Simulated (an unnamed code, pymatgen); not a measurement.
## LuAl2B2: calculated diffraction lines

Space group I4/mmm (no. 139), a = 3.6838 Å, c = 9.3713 Å.

| site | atom | x | y | z |
| --- | --- | --- | --- | --- |
| 2a | Lu | 0 | 0 | 0 |
| 4d | Al | 1/2 | 0 | 1/4 |
| 4e | B | 1/2 | 1/2 | 0.0971 |

The structure is made up (other elements in a known structure type) and was relaxed with DFT (PBE) in that symmetry; it need not be stable.

Give the powder pattern for neutrons of λ = 2.52 Å (absorption by B left out), 2θ from 5° to 150° (lines of intensity 0.1 or more; isotropic B of 0.23 Å² (Lu), 0.49 Å² (Al) and 0.49 Å² (B)).

```tsv
2θ (°)	d (Å)	I	hkl
31.199	4.6856	4.7	002
43.125	3.4284	1.4	101
57.856	2.6048	23.9	110
63.856	2.3825	34.0	103
65.070	2.3428	3.1	004
67.206	2.2767	100.0	112
86.326	1.8419	70.7	200
92.662	1.7419	12.5	114
94.619	1.7142	3.6	202
97.924	1.6705	66.3	105
101.891	1.6226	0.7	211
107.554	1.5619	3.7	006
119.689	1.4572	41.2	213
120.958	1.4480	7.8	204
140.314	1.3395	6.5	116
```

The strongest lines are 112 at 67.21°, 200 at 86.33° and 105 at 97.92°. Calculated with pymatgen: kinematic powder neutron diffraction, constant wavelength, bound coherent scattering lengths of natural elements, Lorentz factor 1/(sin² θ cos θ), nuclear scattering alone.

Intensity goes as |F|² × multiplicity × Lorentz factor, with F = Σ b exp(−B s²) × Σ exp 2πi(hx + ky + lz) over the elements, s = sin θ/λ (b in fm):

| hkl | s (Å⁻¹) | Lu: b·T × phase sum | Al: b·T × phase sum | B: b·T × phase sum | abs F | m | L | I |
| --- | --- | --- | --- | --- | --- | --- | --- | --- |
| 112 | 0.220 | 7.13 × (2.00) | 3.37 × (4.00) | 5.18 × (1.37) | 34.8 | 8 | 3.9 | 100.0 |
| 211 | 0.308 | 7.05 × (2.00) | 3.29 × (0.00) | 5.06 × (-3.28) | 2.5 | 16 | 2.6 | 0.7 |
| 213 | 0.343 | 7.02 × (2.00) | 3.26 × (0.00) | 5.00 × (1.03) | 19.2 | 16 | 2.7 | 41.2 |

For 112, |F| is 72 % of what all atoms in phase would give; for 211 it is 5 %.

Measured cost of the runs behind these results (LuAl2B2), all on 4 threads of Arm Neoverse V1, shared host:

| program | run | level | atoms | k-mesh | cutoff | wall time |
| --- | --- | --- | --- | --- | --- | --- |
| pymatgen | neutron powder pattern | – | – | – | – | 1.4 s |
| unnamed code | cell relaxation | PBE | 5 | 10×10×10 | 420 eV | 22 s |

[Logs are printed without paths, hosts, clocks, repeated set-up lines and the standing remarks that a program may print on its own settings, such as how far it seeks lower states.]

[A formula made up here can match a known compound.]
